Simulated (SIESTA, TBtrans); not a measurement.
# 1 layer of Ta in Au(100), on the host's in-plane sites: electron transport, first of a series

Aim: the trend of the conductance over a series that starts from 1 layer of Ta in Au(100), on the host's in-plane sites. The current runs along the third cell vector; the first and last atoms are layers of the leads.

Main program and level: SIESTA 5.4.2 and TBtrans 5.4.2; PBE, numerical atomic orbitals (SZP), PseudoDojo norm-conserving files converted to PSML; Green functions with half-infinite leads, in the first sound run; inputs show where later runs differ.

## Step 1: The starting structure

The cell holds 14 atoms: 13 Au and 1 Ta. Cell: a = 2.949 Å, b = 2.949 Å, c = 29.209 Å, α = 90.0°, β = 90.0°, γ = 90.0°. Regions: left electrode layer, 4 atoms (4 Au); scattering region, 6 atoms (5 Au and 1 Ta); right electrode layer, 4 atoms (4 Au). The structure's axis is c.

Coordinates:

```xyz
14
Lattice="2.9486 0.0000 0.0000 0.0000 2.9486 0.0000 0.0000 0.0000 29.2095" Properties=species:S:1:pos:R:3 pbc="T T T"
Au    0.0000    0.0000    1.0425
Au    1.4743    1.4743    3.1275
Au    0.0000    0.0000    5.2125
Au    1.4743    1.4743    7.2975
Au    0.0000    0.0000    9.3825
Au    1.4743    1.4743   11.4675
Ta    0.0000    0.0000   13.5622
Au    1.4743    1.4743   15.6570
Au    0.0000    0.0000   17.7420
Au    1.4743    1.4743   19.8270
Au    0.0000    0.0000   21.9120
Au    1.4743    1.4743   23.9970
Au    0.0000    0.0000   26.0820
Au    1.4743    1.4743   28.1670
```

## Step 2: Bulk run of the lead

First the electrode alone: a periodic run of one principal layer, saved for the self-energies. Its Fermi level is the reference for all that follows.

Input file ELEC.fdf:

```
SystemLabel ELEC
NumberOfAtoms 4
NumberOfSpecies 2
%block ChemicalSpeciesLabel
  1 79 Au
  2 73 Ta
%endblock ChemicalSpeciesLabel
LatticeConstant 1.0 Ang
%block LatticeVectors
  2.948635 0.000000 0.000000
  0.000000 2.948635 0.000000
  0.000000 0.000000 8.340000
%endblock LatticeVectors
AtomicCoordinatesFormat Ang
%block AtomicCoordinatesAndAtomicSpecies
  0.000000 0.000000 1.042500 1
  1.474318 1.474318 3.127500 1
  0.000000 0.000000 5.212500 1
  1.474318 1.474318 7.297500 1
%endblock AtomicCoordinatesAndAtomicSpecies
XC.Functional GGA
XC.Authors PBE
PAO.BasisSize SZP
PAO.EnergyShift 0.01 Ry
PAO.SplitNorm 0.15
Mesh.Cutoff 300 Ry
ElectronicTemperature 300 K
Spin non-polarized
MaxSCFIterations 200
SCF.MustConverge true
SCF.DM.Tolerance 0.0001
SCF.H.Tolerance 0.001 eV
SCF.Mixer.Method Pulay
SCF.Mixer.Weight 0.05
SCF.Mixer.History 10
WriteMullikenPop 1
%block kgrid.MonkhorstPack
  10 0 0 0.0
  0 10 0 0.0
  0 0 12 0.0
%endblock kgrid.MonkhorstPack
Diag.ParallelOverK true
TS.HS.Save true
TS.DE.Save true
```

Started as:

```console
$ OMP_NUM_THREADS=1 mpirun -n 4 siesta ELEC.fdf > s0.lead.out
```

The program printed:

```text
[set-up: chosen lines alone; mixer, timer, moment and ruler lines and repeats of a warning are left out throughout]
                           *  WELCOME TO SIESTA  *
reinit: Reading from file ELEC.fdf
reinit: System Label: ELEC
Semicore shell(s) with  8 electrons included in the valence for Au
Semicore shell(s) with  8 electrons included in the valence for Ta
%block PAO.Basis                 # Define Basis set
# WARNING: This information might be incomplete!
Au                    5                    # Species label, number of l-shells
 n=5   0   1                         # n, l, Nzeta
   2.437
   1.000
 n=6   0   1                         # n, l, Nzeta
   6.130
   1.000
 n=5   1   1                         # n, l, Nzeta
   2.867
   1.000
 n=6   1   1                         # n, l, Nzeta
   6.130
   1.000
 n=5   2   1                         # n, l, Nzeta
   4.668
   1.000
Ta                    5                    # Species label, number of l-shells
 n=5   0   1                         # n, l, Nzeta
   2.856
   1.000
 n=6   0   1                         # n, l, Nzeta
   6.776
   1.000
 n=5   1   1                         # n, l, Nzeta
   3.407
   1.000
 n=6   1   1                         # n, l, Nzeta
   6.776
   1.000
 n=5   2   1                         # n, l, Nzeta
   6.057
   1.000
%endblock PAO.Basis
siesta: System type = bulk
initatomlists: Number of atoms, orbitals, and projectors:      4    52   100
redata: Spin configuration                          = none
redata: Mesh Cutoff                                 =   300.0000 Ry
redata: Max. number of SCF Iter                     =      200
Total number of electrons:    76.000000
siesta: k-grid: Number of k-points = 660
Attempting to read DM from file... Failed...
InitMesh: MESH = 32 x 32 x 90 = 92160
InitMesh: Mesh cutoff (required, used) =   300.000   321.851 Ry
[...]
iscf     Eharris(eV)        E_KS(eV)     FreeEng(eV)     dDmax    Ef(eV) dHmax(eV)
   scf:    1   -16114.458153   -16118.366316   -16118.371042  0.650768  0.731925  9.312512
   scf:    2   -16120.169604   -16119.276131   -16119.280572  0.012974  0.515918  8.541157
   scf:    3   -16126.804888   -16124.004246   -16124.007992  0.144899 -1.455581  0.076700
   scf:    4   -16124.001460   -16124.002954   -16124.006676  0.001354 -1.485825  0.071996
   scf:    5   -16124.006913   -16124.005216   -16124.008997  0.002830 -1.510461  0.020975
   scf:    6   -16124.003759   -16124.004664   -16124.008474  0.001906 -1.500662  0.074031
   scf:    7   -16124.005616   -16124.005256   -16124.009042  0.001601 -1.510720  0.003137
mix: Pulay -- inversion failed, > SVD [rank/size] 4 / 6
   scf:    8   -16124.005255   -16124.005255   -16124.009042  0.000064 -1.510216  0.000264
SCF Convergence by DM+H criterion
max |DM_out - DM_in|         :     0.0000640564
max |H_out - H_in|      (eV) :     0.0002636579
SCF cycle converged after 8 iterations
[...]
siesta: E_KS(eV) =           -16124.0053
[...]
Max    0.002491    constrained
[...]
siesta: Final energy (eV):
siesta:  Band Struct. =   -2516.437120
siesta:       Kinetic =    4604.682586
siesta:       Hartree =    2944.742124
siesta:         Edftu =       0.000000
siesta:       Eso     =       0.000000
siesta:    Ext. field =       0.000000
siesta:         Exch. =   -2665.403351
siesta:         Corr. =    -164.876352
siesta:     Bulk bias =       0.000000
siesta:   Exch.-corr. =   -2830.279703
siesta:  Ion-electron =  -10980.993761
siesta:       Ion-ion =   -9862.156501
siesta:       Ekinion =       0.000000
siesta: D3 dispersion =       0.000000
siesta:         Total =  -16124.005255
siesta:         Fermi =      -1.510216
[...]
WARNING: BASIS_ENTHALPY and BASIS_HARRIS_ENTHALPY files are deprecated. They will be removed in future releases.
[...]
Mulliken Atomic Populations:
Atom #   charge [q] valence [e]  Species
     1     0.000000   19.000000  Au
     2    -0.000000   19.000000  Au
     3     0.000000   19.000000  Au
     4    -0.000000   19.000000  Au
--------------------
 Total    -0.000000
[...]
Job completed
Job completed
```

Run time: 4.8 s. Hardware: 4 MPI ranks of Arm Neoverse V2, shared host; peak memory 0.65 GiB.

This step gave:

| Quantity | Value |
| --- | --- |
| free energy | -16124.0090 eV |
| Fermi energy | -1.510 eV |
| orbitals | 52 |
| largest coupling past the next principal layer | 0 eV |

SIESTA lists orbital radii in bohr. The longest on the lead's atoms, 6.13 bohr, is 3.24 Å, so two such orbitals overlap up to 6.49 Å; the nearest atoms of layers two apart are 10.63 Å apart. The projectors of the pseudopotentials let the Hamiltonian reach a little farther than the overlap.

A principal layer may touch only the next one. The stored Hamiltonian has no element past the next layer.

## Step 3: The junction at zero bias, 14 atoms, case layers 1

This step: PBE, numerical atomic orbitals (SZP), PseudoDojo norm-conserving files converted to PSML; periodic run of the junction (SIESTA 5.4.2).

The junction runs as a periodic cell, and its Hamiltonian is saved for the transmission.

Input file DEV.fdf:

```
SystemLabel DEV
NumberOfAtoms 14
NumberOfSpecies 2
%block ChemicalSpeciesLabel
  1 79 Au
  2 73 Ta
%endblock ChemicalSpeciesLabel
LatticeConstant 1.0 Ang
%block LatticeVectors
  2.948635 0.000000 0.000000
  0.000000 2.948635 0.000000
  0.000000 0.000000 29.209467
%endblock LatticeVectors
AtomicCoordinatesFormat Ang
%block AtomicCoordinatesAndAtomicSpecies
  0.000000 0.000000 1.042500 1
  1.474318 1.474318 3.127500 1
  0.000000 0.000000 5.212500 1
  1.474318 1.474318 7.297500 1
  0.000000 0.000000 9.382500 1
  1.474318 1.474318 11.467500 1
  0.000000 0.000000 13.562234 2
  1.474318 1.474318 15.656967 1
  0.000000 0.000000 17.741967 1
  1.474318 1.474318 19.826967 1
  0.000000 0.000000 21.911967 1
  1.474318 1.474318 23.996967 1
  0.000000 0.000000 26.081967 1
  1.474318 1.474318 28.166967 1
%endblock AtomicCoordinatesAndAtomicSpecies
XC.Functional GGA
XC.Authors PBE
PAO.BasisSize SZP
PAO.EnergyShift 0.01 Ry
PAO.SplitNorm 0.15
Mesh.Cutoff 300 Ry
ElectronicTemperature 300 K
Spin non-polarized
MaxSCFIterations 200
SCF.MustConverge true
SCF.DM.Tolerance 0.0001
SCF.H.Tolerance 0.001 eV
SCF.Mixer.Method Pulay
SCF.Mixer.Weight 0.05
SCF.Mixer.History 10
WriteMullikenPop 1
%block kgrid.MonkhorstPack
  10 0 0 0.0
  0 10 0 0.0
  0 0 2 0.0
%endblock kgrid.MonkhorstPack
%block TS.Elecs
  Left
  Right
%endblock TS.Elecs
%block TS.Elec.Left
  HS ELEC.TSHS
  DM-init bulk
  chemical-potential Left
  semi-inf-direction -A3
  electrode-position 1
  bulk true
  Eta 0.0001 eV
  Out-of-core true
  tbt.Out-of-core false
%endblock TS.Elec.Left
%block TS.Elec.Right
  HS ELEC.TSHS
  DM-init bulk
  chemical-potential Right
  semi-inf-direction +A3
  electrode-position end -1
  bulk true
  Eta 0.0001 eV
  Out-of-core true
  tbt.Out-of-core false
%endblock TS.Elec.Right
%block TS.ChemPots
  Left
  Right
%endblock TS.ChemPots
%block TS.ChemPot.Left
  mu V/2
  contour.eq
    begin
      C-Left
      T-Left
    end
%endblock TS.ChemPot.Left
%block TS.Contour.C-Left
  part circle
  from -130.0 eV + V/2 to -10 kT + V/2
  points 40
  method g-legendre
%endblock TS.Contour.C-Left
%block TS.Contour.T-Left
  part tail
  from prev to inf
  points 10
  method g-fermi
%endblock TS.Contour.T-Left
%block TS.ChemPot.Right
  mu -V/2
  contour.eq
    begin
      C-Right
      T-Right
    end
%endblock TS.ChemPot.Right
%block TS.Contour.C-Right
  part circle
  from -130.0 eV - V/2 to -10 kT - V/2
  points 40
  method g-legendre
%endblock TS.Contour.C-Right
%block TS.Contour.T-Right
  part tail
  from prev to inf
  points 10
  method g-fermi
%endblock TS.Contour.T-Right
TS.Elecs.Neglect.Principal true
TS.Contours.Eq.Pole 2.5 eV
%block TS.Contours.nEq
  neq
%endblock TS.Contours.nEq
%block TS.Contour.nEq.neq
  part line
  from -|V|/2 - 5 kT to |V|/2 + 5 kT
  delta 0.02 eV
  method mid-rule
%endblock TS.Contour.nEq.neq
Diag.ParallelOverK true
SaveElectrostaticPotential true
DM.UseSaveDM true
SolutionMethod diagon
TS.HS.Save true
```

Started as:

```console
$ OMP_NUM_THREADS=1 mpirun -n 4 siesta DEV.fdf > s0.scf0.out
```

The program printed:

```text
[set-up: chosen lines alone; mixer, timer, moment and ruler lines and repeats of a warning are left out throughout]
                           *  WELCOME TO SIESTA  *
reinit: Reading from file DEV.fdf
reinit: System Label: DEV
Semicore shell(s) with  8 electrons included in the valence for Au
Semicore shell(s) with  8 electrons included in the valence for Ta
# WARNING: This information might be incomplete!
siesta: System type = bulk
initatomlists: Number of atoms, orbitals, and projectors:     14   182   357
redata: Spin configuration                          = none
redata: Mesh Cutoff                                 =   300.0000 Ry
redata: Max. number of SCF Iter                     =      200
Total number of electrons:   260.000000
siesta: k-grid: Number of k-points = 116
Attempting to read DM from file... Failed...
InitMesh: MESH = 32 x 32 x 320 = 327680
InitMesh: Mesh cutoff (required, used) =   300.000   325.507 Ry
[...]
iscf     Eharris(eV)        E_KS(eV)     FreeEng(eV)     dDmax    Ef(eV) dHmax(eV)
   scf:    1   -54010.674356   -54111.884780   -54111.895061  1.762879  0.548445 57.419008
   scf:    2   -52835.738372   -53773.388503   -53773.404729  0.566458  0.754329166.727576
   scf:    3   -54162.297395   -54154.295935   -54154.309003  0.312347  0.331939 14.810116
   scf:    4   -54161.715139   -54158.767608   -54158.783741  0.085349  0.169574 17.315992
   scf:    5   -54169.800796   -54165.218941   -54165.232740  0.083157 -0.175903  7.361695
   scf:    6   -54175.883843   -54171.935515   -54171.948123  0.106041 -1.087683  5.750563
   scf:    7   -54168.654119   -54172.068117   -54172.079649  0.046677 -1.419292 12.942323
   scf:    8   -54172.635160   -54172.395319   -54172.406910  0.009404 -1.452962 11.613777
   scf:    9   -54173.904530   -54173.580715   -54173.595299  0.054446 -1.490617  2.104683
   scf:   10   -54171.425493   -54172.807895   -54172.820343  0.041346 -1.469695  9.723270
   scf:   11   -54161.251932   -54170.594578   -54170.607419  0.151089 -1.577850 17.033301
   scf:   12   -54167.016474   -54172.640933   -54172.653173  0.155703 -1.493867 10.421559
   scf:   13   -54173.965360   -54173.460658   -54173.475086  0.034102 -1.512734  4.699943
   scf:   14   -54173.620679   -54173.695599   -54173.711082  0.024566 -1.527121  0.620385
   scf:   15   -54173.700762   -54173.700285   -54173.715741  0.004327 -1.525822  0.119241
   scf:   16   -54173.587491   -54173.662574   -54173.678094  0.012097 -1.535732  1.900514
   scf:   17   -54172.996106   -54173.520536   -54173.535345  0.036220 -1.521983  4.202265
   scf:   18   -54173.682016   -54173.700577   -54173.716075  0.025854 -1.534766  0.217891
   scf:   19   -54173.686008   -54173.697022   -54173.712466  0.005383 -1.532403  0.631805
   scf:   20   -54173.700310   -54173.701098   -54173.716596  0.004187 -1.534649  0.062529
   scf:   21   -54173.701156   -54173.701157   -54173.716639  0.000675 -1.534739  0.021590
   scf:   22   -54173.701148   -54173.701164   -54173.716639  0.000318 -1.536481  0.027649
   scf:   23   -54173.701114   -54173.701143   -54173.716622  0.000230 -1.536946  0.053263
   scf:   24   -54173.701185   -54173.701173   -54173.716647  0.000334 -1.537006  0.010441
   scf:   25   -54173.701175   -54173.701174   -54173.716648  0.000085 -1.537035  0.003573
   scf:   26   -54173.701173   -54173.701174   -54173.716648  0.000081 -1.537144  0.005575
   scf:   27   -54173.701177   -54173.701176   -54173.716648  0.000059 -1.537082  0.001244
   scf:   28   -54173.701177   -54173.701176   -54173.716648  0.000025 -1.537093  0.000619
SCF Convergence by DM+H criterion
max |DM_out - DM_in|         :     0.0000252735
max |H_out - H_in|      (eV) :     0.0006194309
SCF cycle converged after 28 iterations
[...]
siesta: E_KS(eV) =           -54173.7012
[...]
Max    0.423993    constrained
[...]
siesta: Final energy (eV):
siesta:  Band Struct. =   -8588.820709
siesta:       Kinetic =   15417.555180
siesta:       Hartree =   10660.349756
siesta:         Edftu =       0.000000
siesta:       Eso     =       0.000000
siesta:    Ext. field =       0.000000
siesta:         Exch. =   -9034.802703
siesta:         Corr. =    -563.668033
siesta:     Bulk bias =       0.000000
siesta:   Exch.-corr. =   -9598.470736
siesta:  Ion-electron =  -38456.681075
siesta:       Ion-ion =  -32196.454303
siesta:       Ekinion =       0.000000
siesta: D3 dispersion =       0.000000
siesta:         Total =  -54173.701176
siesta:         Fermi =      -1.537093
siesta: Atomic forces (eV/Ang):
siesta:      1    0.000001    0.000001   -0.008811
siesta:      2   -0.000000   -0.000000   -0.001753
siesta:      3    0.000001    0.000001    0.017228
siesta:      4   -0.000001   -0.000001   -0.014836
siesta:      5    0.000001    0.000001   -0.145925
siesta:      6   -0.000001   -0.000001    0.423993
siesta:      7    0.000002    0.000002   -0.002363
siesta:      8   -0.000001   -0.000001   -0.416204
siesta:      9    0.000001    0.000001    0.146118
siesta:     10   -0.000001   -0.000001    0.011650
siesta:     11    0.000001    0.000001   -0.014195
siesta:     12   -0.000000   -0.000000   -0.004461
siesta:     13    0.000001    0.000001    0.009976
siesta:     14   -0.000000   -0.000000    0.002274
siesta: ----------------------------------------
siesta:    Tot    0.000003    0.000003    0.002691
[...]
WARNING: BASIS_ENTHALPY and BASIS_HARRIS_ENTHALPY files are deprecated. They will be removed in future releases.
[...]
Mulliken Atomic Populations:
Atom #   charge [q] valence [e]  Species
     1    -0.000024   19.000024  Au
     2     0.000525   18.999475  Au
     3     0.001181   18.998819  Au
     4     0.000665   18.999335  Au
     5     0.013119   18.986881  Au
     6    -0.022617   19.022617  Au
     7     0.014532   12.985468  Ta
     8    -0.022615   19.022615  Au
     9     0.013123   18.986877  Au
    10     0.000658   18.999342  Au
    11     0.001186   18.998814  Au
    12     0.000528   18.999472  Au
    13    -0.000028   19.000028  Au
    14    -0.000233   19.000233  Au
--------------------
 Total    -0.000000
[...]
Job completed
Job completed
```

Wall time 31 s (4 MPI ranks); peak memory 0.78 GiB.

Numbers from this step:

```yaml
free_energy: -54173.7166 eV
fermi_energy: -1.537 eV
orbitals: 182
lead_step: -0.005971 eV
```

This run is periodic; the leads' self-energies come in only at the next step. Counted from each run's Fermi level, the end layer's on-site energies lie 0.0060 eV from those of the bulk electrode, a small step on average.

(Continued in part 2 of 3.)

[Logs are printed without paths, hosts, clocks, repeated set-up lines and the standing remarks that a program may print on its own settings, such as how far it seeks lower states.]

[Hosts, paths, dates, database ids (printed as entryN), source tags and the programs' standing remarks are cut or masked in the printed files.]

[The hand estimate by Mott's formula is printed only where it lies within 25 % of the full integral.]
